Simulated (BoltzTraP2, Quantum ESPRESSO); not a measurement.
# YSb (invented, zincblende type): deformation potentials from strained cells, part 2 of 3

What does a small strain do to the gap and valleys of YSb (invented, zincblende type)? The cell was relaxed beforehand at this level; its volume lies 25.5 % under that of the starting entry.

Quantum ESPRESSO 7.5; DFT PBE, scalar-relativistic, plane waves, SSSP efficiency pseudopotentials.

So far. Step 6 (Ground state of the strained cell: uniform, -1 %): The run ends at a pressure of 1.08 GPa. Step 8 (Ground state of the strained cell: along z, +1 %): The run ends at a pressure of -0.48 GPa.

**9. Strained cell: along z, +1 %**

bands.in reads:

```
&CONTROL
  verbosity = 'high'
  calculation = 'bands'
  prefix      = 'x'
  outdir      = './tmp'
  pseudo_dir  = './pseudo'
/
&SYSTEM
  nbnd = 20
  ibrav       = 0
  nat         = 2
  ntyp        = 2
  ecutwfc     = 45.0
  ecutrho     = 360.0
  occupations = 'fixed'
/
&ELECTRONS
  diago_full_acc = .true.
  diago_thr_init = 1.0d-9
  conv_thr         = 1.0d-10
  mixing_beta      = 0.7
  electron_maxstep = 100
/
ATOMIC_SPECIES
 Y      88.9058  Y.upf
 Sb    121.7600  Sb.upf
CELL_PARAMETERS angstrom
     0.000000000    3.474765682    3.509513339
     3.474765682    0.000000000    3.509513339
     3.474765682    3.474765682    0.000000000
ATOMIC_POSITIONS crystal
 Y      0.000000000   0.000000000   0.000000000
 Sb     0.250000000   0.250000000   0.250000000
K_POINTS crystal
 6
   0.000000000  0.500000000  0.500000000 1
   0.500000000  0.000000000  0.500000000 1
   0.500000000  0.500000000  0.000000000 1
   0.000000000  0.500000000  0.500000000 1
   0.500000000  0.000000000  0.500000000 1
   0.500000000  0.500000000  0.000000000 1
```

The run is started by

```bash
> OMP_NUM_THREADS=1 mpirun -n 4 pw.x -nk 4 -in bands.in > bands.out
```

The log of the run:

```text
[banner, memory and clock lines left out]
Program PWSCF v.7.5

     Atomic positions and unit cell read from directory:
     ./tmp/x.save/

     Message from routine setup:
     using ibrav=0 with symmetry is DISCOURAGED, use correct ibrav instead

     G-vector sticks info

     bravais-lattice index     =            0
     lattice parameter (alat)  =       9.3328  a.u.
     unit-cell volume          =     571.9059 (a.u.)^3
     number of atoms/cell      =            2
     number of atomic types    =            2
     number of electrons       =        26.00
[...]
8.6491   8.6511  11.9383  12.6386

          k = 0.0000 0.0000 0.7036 (  2922 PWs)   bands (ev):

[...]
8.6457   8.6457  11.9546  12.6681

          k = 0.7107 0.0000 0.0000 (  2910 PWs)   bands (ev):

[...]
8.6491   8.6511  11.9383  12.6386

     [... levels at further points cut ...]
          k = 0.0000 0.0000 0.7036 (  2922 PWs)   bands (ev):

   -37.2731 -21.5719 -21.5719 -21.5670 -21.5535 -21.5520 -17.2597 -17.2394
   -17.2394  -2.0247   3.3399   5.1793   5.1793   6.6215   7.7857   8.4889
     8.6457   8.6457  11.9546  12.6681

     XML data file, pseudopotentials, collected wavefunctions
```

It took 2.2 s on 4 MPI ranks of Arm Neoverse V1, shared host; peak memory 0.25 GiB.

From the highest filled level of the list; bands 1 to 13 are filled. Levels at the listed points:

```
 k1   k2   k3  band 11 (eV)  band 12 (eV)  band 13 (eV)  band 14 (eV)  band 15 (eV)  band 16 (eV)
  0  0.5  0.5        -1.815        -0.041       -0.0264         1.462          2.61         3.308
0.5    0  0.5        -1.815        -0.041       -0.0264         1.462          2.61         3.308
0.5  0.5    0        -1.839             0             0         1.442         2.606          3.31
  0  0.5  0.5        -1.815        -0.041       -0.0264         1.462          2.61         3.308
0.5    0  0.5        -1.815        -0.041       -0.0264         1.462          2.61         3.308
0.5  0.5    0        -1.839             0             0         1.442         2.606          3.31
```

**10. Ground state of the strained cell: along z, -1 %**

The opposite sign, so that central differences cancel the even orders.

The cell differs from the one that the last finished run ended in (a 4.939 → 4.890 Å, b 4.939 → 4.890 Å, α 60.2 → 59.8°, β 60.2 → 59.8°, γ 59.7 → 60.3°).

scf.in reads:

```
&CONTROL
  calculation = 'scf'
  prefix      = 'x'
  outdir      = './tmp'
  pseudo_dir  = './pseudo'
  tprnfor     = .true.
  tstress     = .true.
/
&SYSTEM
  ibrav       = 0
  nat         = 2
  ntyp        = 2
  ecutwfc     = 45.0
  ecutrho     = 360.0
  occupations = 'fixed'
  nbnd        = 15
/
&ELECTRONS
  conv_thr         = 1.0d-10
  mixing_beta      = 0.7
  electron_maxstep = 100
/
ATOMIC_SPECIES
 Y      88.9058  Y.upf
 Sb    121.7600  Sb.upf
CELL_PARAMETERS angstrom
     0.000000000    3.474765682    3.440018025
     3.474765682    0.000000000    3.440018025
     3.474765682    3.474765682    0.000000000
ATOMIC_POSITIONS crystal
 Y      0.000000000   0.000000000   0.000000000
 Sb     0.250000000   0.250000000   0.250000000
K_POINTS automatic
 6 6 6 0 0 0
```

The run is started by

```bash
> OMP_NUM_THREADS=1 mpirun -n 4 pw.x -nk 4 -in scf.in > scf.out
```

The log of the run:

```text
[banner, memory and clock lines left out]
Program PWSCF v.7.5

     Message from routine setup:
     using ibrav=0 with symmetry is DISCOURAGED, use correct ibrav instead

     G-vector sticks info

     bravais-lattice index     =            0
     lattice parameter (alat)  =       9.2399  a.u.
     unit-cell volume          =     560.5810 (a.u.)^3
     number of atoms/cell      =            2
     number of atomic types    =            2
     number of electrons       =        26.00
[...]
Total force =     0.000000     Total SCF correction =     0.000000

     Computing stress (Cartesian axis) and pressure

     negative rho (up, down):  4.247E-02 0.000E+00
          total   stress  (Ry/bohr**3)                   (kbar)     P=        2.63
   0.00001723  -0.00000000  -0.00000000            2.53       -0.00       -0.00
  -0.00000000   0.00001723   0.00000000           -0.00        2.53        0.00
  -0.00000000  -0.00000000   0.00001928           -0.00       -0.00        2.84

     XML data file, charge density, pseudopotentials, collected wavefunctions
[key lines of the parts left out:]
!    total energy              =    -272.54472980 Ry
convergence has been achieved in  13 iterations
```

Run time: 14 s. Hardware: 4 MPI ranks; peak memory 0.25 GiB; 56 s of CPU time.

The run ends at a pressure of 0.26 GPa.

**11. Strained cell: along z, -1 %**

Changes to bands.in since step 9:

```diff
@@ -27,4 +27,4 @@
 CELL_PARAMETERS angstrom
-     0.000000000    3.474765682    3.509513339
-     3.474765682    0.000000000    3.509513339
+     0.000000000    3.474765682    3.440018025
+     3.474765682    0.000000000    3.440018025
      3.474765682    3.474765682    0.000000000
```

The run is started by

```bash
> OMP_NUM_THREADS=1 mpirun -n 4 pw.x -nk 4 -in bands.in > bands.out
```

The log of the run:

```text
[banner, memory and clock lines left out]
Program PWSCF v.7.5

     Atomic positions and unit cell read from directory:
     ./tmp/x.save/

     Message from routine setup:
     using ibrav=0 with symmetry is DISCOURAGED, use correct ibrav instead

     G-vector sticks info

     bravais-lattice index     =            0
     lattice parameter (alat)  =       9.2399  a.u.
     unit-cell volume          =     560.5810 (a.u.)^3
     number of atoms/cell      =            2
     number of atomic types    =            2
     number of electrons       =        26.00
[...]
8.8757   8.8773  12.2799  12.9534

          k = 0.0000 0.0000 0.7107 (  2850 PWs)   bands (ev):

[...]
8.8804   8.8804  12.2632  12.9233

          k = 0.7036 0.0000 0.0000 (  2862 PWs)   bands (ev):

[...]
8.8757   8.8773  12.2799  12.9534

     [... levels at further points cut ...]
          k = 0.0000 0.0000 0.7107 (  2850 PWs)   bands (ev):

   -37.0240 -21.3908 -21.3908 -21.3860 -21.3714 -21.3697 -17.0265 -16.9958
   -16.9958  -1.8512   3.5169   5.3212   5.3212   6.8164   8.0157   8.7130
     8.8804   8.8804  12.2632  12.9233

     XML data file, pseudopotentials, collected wavefunctions
```

Elapsed: 2.2 s, on 4 MPI ranks; peak memory 0.25 GiB; 8.4 s of CPU time.

From the highest filled level of the list; bands 1 to 13 are filled. Levels at the listed points:

```
 k1   k2   k3  band 11 (eV)  band 12 (eV)  band 13 (eV)  band 14 (eV)  band 15 (eV)  band 16 (eV)
  0  0.5  0.5        -1.871       -0.0147             0         1.433         2.647         3.354
0.5    0  0.5        -1.871       -0.0147             0         1.433         2.647         3.354
0.5  0.5    0        -1.846       -0.0415       -0.0415         1.454         2.653          3.35
  0  0.5  0.5        -1.871       -0.0147             0         1.433         2.647         3.354
0.5    0  0.5        -1.871       -0.0147             0         1.433         2.647         3.354
0.5  0.5    0        -1.846       -0.0415       -0.0415         1.454         2.653          3.35
```

**12. Ground state of the strained cell: shear along [111], +1 %**

A shear along [111] gives the trigonal potential and C44. The ions follow it, since the sublattices can shift against each other.

The cell differs from the one that the last finished run ended in (a 4.890 → 4.964 Å, b 4.890 → 4.964 Å, c 4.914 → 4.964 Å, α 59.8 → 58.7°, β 59.8 → 58.7°, γ 60.3 → 58.7°).

relax.in reads:

```
&CONTROL
  calculation   = 'relax'
  prefix        = 'x'
  outdir        = './tmp'
  pseudo_dir    = './pseudo'
  tprnfor       = .true.
  tstress       = .true.
  forc_conv_thr = 2.0d-05
  etot_conv_thr = 1.0d-07
  nstep         = 40
/
&SYSTEM
  ibrav       = 0
  nat         = 2
  ntyp        = 2
  ecutwfc     = 45.0
  ecutrho     = 360.0
  occupations = 'fixed'
  nbnd        = 15
/
&ELECTRONS
  conv_thr         = 1.0d-10
  mixing_beta      = 0.7
  electron_maxstep = 100
/
&IONS
/
ATOMIC_SPECIES
 Y      88.9058  Y.upf
 Sb    121.7600  Sb.upf
CELL_PARAMETERS angstrom
     0.069495314    3.509513339    3.509513339
     3.509513339    0.069495314    3.509513339
     3.509513339    3.509513339    0.069495314
ATOMIC_POSITIONS crystal
 Y      0.000000000   0.000000000   0.000000000
 Sb     0.250000000   0.250000000   0.250000000
K_POINTS automatic
 6 6 6 0 0 0
```

The run is started by

```bash
> OMP_NUM_THREADS=1 mpirun -n 4 pw.x -nk 4 -in relax.in > relax.out
```

The log of the run:

```text
[banner, memory and clock lines left out]
Program PWSCF v.7.5

     Message from routine setup:
     using ibrav=0 with symmetry is DISCOURAGED, use correct ibrav instead

     G-vector sticks info

     bravais-lattice index     =            0
     lattice parameter (alat)  =       9.3800  a.u.
     unit-cell volume          =     566.0747 (a.u.)^3
     number of atoms/cell      =            2
     number of atomic types    =            2
     number of electrons       =        26.00
[...]
Gradient error          =      8.1E-07 Ry/Bohr

     bfgs converged in   6 scf cycles and   5 bfgs steps
     (criteria: energy <  1.0E-07 Ry, force <  2.0E-05 Ry/Bohr)

     End of BFGS Geometry Optimization

     Final energy             =    -272.5446623220 Ry

     File ./tmp/x.bfgs deleted, as requested
Begin final coordinates

ATOMIC_POSITIONS (crystal)
Y                0.0021377551        0.0021377551        0.0021377551
Sb               0.2478622449        0.2478622449        0.2478622449
End final coordinates

     XML data file, charge density, pseudopotentials, collected wavefunctions
[key lines of the parts left out:]
!    total energy              =    -272.54466232 Ry
convergence has been achieved in   5 iterations
```

It took 62 s on 4 MPI ranks; peak memory 0.25 GiB.

The relaxation ends 3.4 meV an atom lower, with a largest force of 3.6e-5 eV/Å.

**13. Strained cell: shear along [111], +1 %**

Changes to bands.in since step 11:

```diff
@@ -2,6 +2,6 @@
   verbosity = 'high'
-  calculation = 'bands'
-  prefix      = 'x'
-  outdir      = './tmp'
-  pseudo_dir  = './pseudo'
+  calculation   = 'bands'
+  prefix        = 'x'
+  outdir        = './tmp'
+  pseudo_dir    = './pseudo'
 /
@@ -27,8 +27,8 @@
 CELL_PARAMETERS angstrom
-     0.000000000    3.474765682    3.440018025
-     3.474765682    0.000000000    3.440018025
-     3.474765682    3.474765682    0.000000000
+     0.069495314    3.509513339    3.509513339
+     3.509513339    0.069495314    3.509513339
+     3.509513339    3.509513339    0.069495314
 ATOMIC_POSITIONS crystal
- Y      0.000000000   0.000000000   0.000000000
- Sb     0.250000000   0.250000000   0.250000000
+ Y      0.002137755   0.002137755   0.002137755
+ Sb     0.247862245   0.247862245   0.247862245
 K_POINTS crystal
```

The run is started by

```bash
> OMP_NUM_THREADS=1 mpirun -n 4 pw.x -nk 4 -in bands.in > bands.out
```

The log of the run:

```text
[banner, memory and clock lines left out]
Program PWSCF v.7.5

     Atomic positions and unit cell read from directory:
     ./tmp/x.save/

     Message from routine setup:
     using ibrav=0 with symmetry is DISCOURAGED, use correct ibrav instead

     G-vector sticks info

     bravais-lattice index     =            0
     lattice parameter (alat)  =       9.3800  a.u.
     unit-cell volume          =     566.0747 (a.u.)^3
     number of atoms/cell      =            2
     number of atomic types    =            2
     number of electrons       =        26.00
[...]
8.7549   8.7866  12.1005  12.7967

          k =-0.0071-0.0071 0.7144 (  2878 PWs)   bands (ev):

[...]
8.7549   8.7866  12.1005  12.7967

          k = 0.7144-0.0071-0.0071 (  2878 PWs)   bands (ev):

[...]
8.7549   8.7866  12.1005  12.7967

     [... levels at further points cut ...]
          k =-0.0071-0.0071 0.7144 (  2878 PWs)   bands (ev):

   -37.1464 -21.4785 -21.4782 -21.4736 -21.4594 -21.4578 -17.1413 -17.1159
   -17.1142  -1.9335   3.4316   5.1946   5.3089   6.7219   7.9028   8.6037
     8.7549   8.7866  12.1005  12.7967

     XML data file, pseudopotentials, collected wavefunctions
```

It took 2.5 s on 4 MPI ranks; peak memory 0.25 GiB.

From the highest filled level of the list; bands 1 to 13 are filled. Levels at the listed points:

```
 k1   k2   k3  band 11 (eV)  band 12 (eV)  band 13 (eV)  band 14 (eV)  band 15 (eV)  band 16 (eV)
  0  0.5  0.5        -1.877       -0.1142             0         1.413         2.594         3.295
0.5    0  0.5        -1.877       -0.1142             0         1.413         2.594         3.295
0.5  0.5    0        -1.877       -0.1142             0         1.413         2.594         3.295
  0  0.5  0.5        -1.877       -0.1142             0         1.413         2.594         3.295
0.5    0  0.5        -1.877       -0.1142             0         1.413         2.594         3.295
0.5  0.5    0        -1.877       -0.1142             0         1.413         2.594         3.295
```

**14. Ground state of the strained cell: shear along [111], -1 %**

The same strain reversed: the difference of the two runs gives the linear term.

The cell differs from the one that the last finished run ended in (a 4.964 → 4.865 Å, b 4.964 → 4.865 Å, c 4.964 → 4.865 Å, α 58.7 → 61.3°, β 58.7 → 61.3°, γ 58.7 → 61.3°).

Changes to relax.in since step 12:

```diff
@@ -31,5 +31,5 @@
 CELL_PARAMETERS angstrom
-     0.069495314    3.509513339    3.509513339
-     3.509513339    0.069495314    3.509513339
-     3.509513339    3.509513339    0.069495314
+    -0.069495314    3.440018025    3.440018025
+     3.440018025   -0.069495314    3.440018025
+     3.440018025    3.440018025   -0.069495314
 ATOMIC_POSITIONS crystal
```

The run is started by

```bash
> OMP_NUM_THREADS=1 mpirun -n 4 pw.x -nk 4 -in relax.in > relax.out
```

The log of the run:

```text
[banner, memory and clock lines left out]
Program PWSCF v.7.5

     Message from routine setup:
     using ibrav=0 with symmetry is DISCOURAGED, use correct ibrav instead

     G-vector sticks info

     bravais-lattice index     =            0
     lattice parameter (alat)  =       9.1943  a.u.
     unit-cell volume          =     566.0724 (a.u.)^3
     number of atoms/cell      =            2
     number of atomic types    =            2
     number of electrons       =        26.00
[...]
Gradient error          =      3.4E-06 Ry/Bohr

     bfgs converged in   6 scf cycles and   5 bfgs steps
     (criteria: energy <  1.0E-07 Ry, force <  2.0E-05 Ry/Bohr)

     End of BFGS Geometry Optimization

     Final energy             =    -272.5446841081 Ry

     File ./tmp/x.bfgs deleted, as requested
Begin final coordinates

ATOMIC_POSITIONS (crystal)
Y               -0.0023600697       -0.0023600697       -0.0023600697
Sb               0.2523600697        0.2523600697        0.2523600697
End final coordinates

     XML data file, charge density, pseudopotentials, collected wavefunctions
[key lines of the parts left out:]
!    total energy              =    -272.54468411 Ry
convergence has been achieved in   5 iterations
```

Elapsed: 51 s, on 4 MPI ranks; peak memory 0.25 GiB.

The relaxation ends 4.0 meV an atom lower, with a largest force of 1.5e-4 eV/Å.

(Part 2 of 3 ends here.)

[Launcher and loader lines and one remark on files are left out of these logs.]

[Logs are printed without paths, hosts, clocks, repeated set-up lines and the standing remarks that a program may print on its own settings, such as how far it seeks lower states.]

[Hosts, paths, dates, database ids (printed as entryN), source tags and the programs' standing remarks are cut or masked in the printed files.]
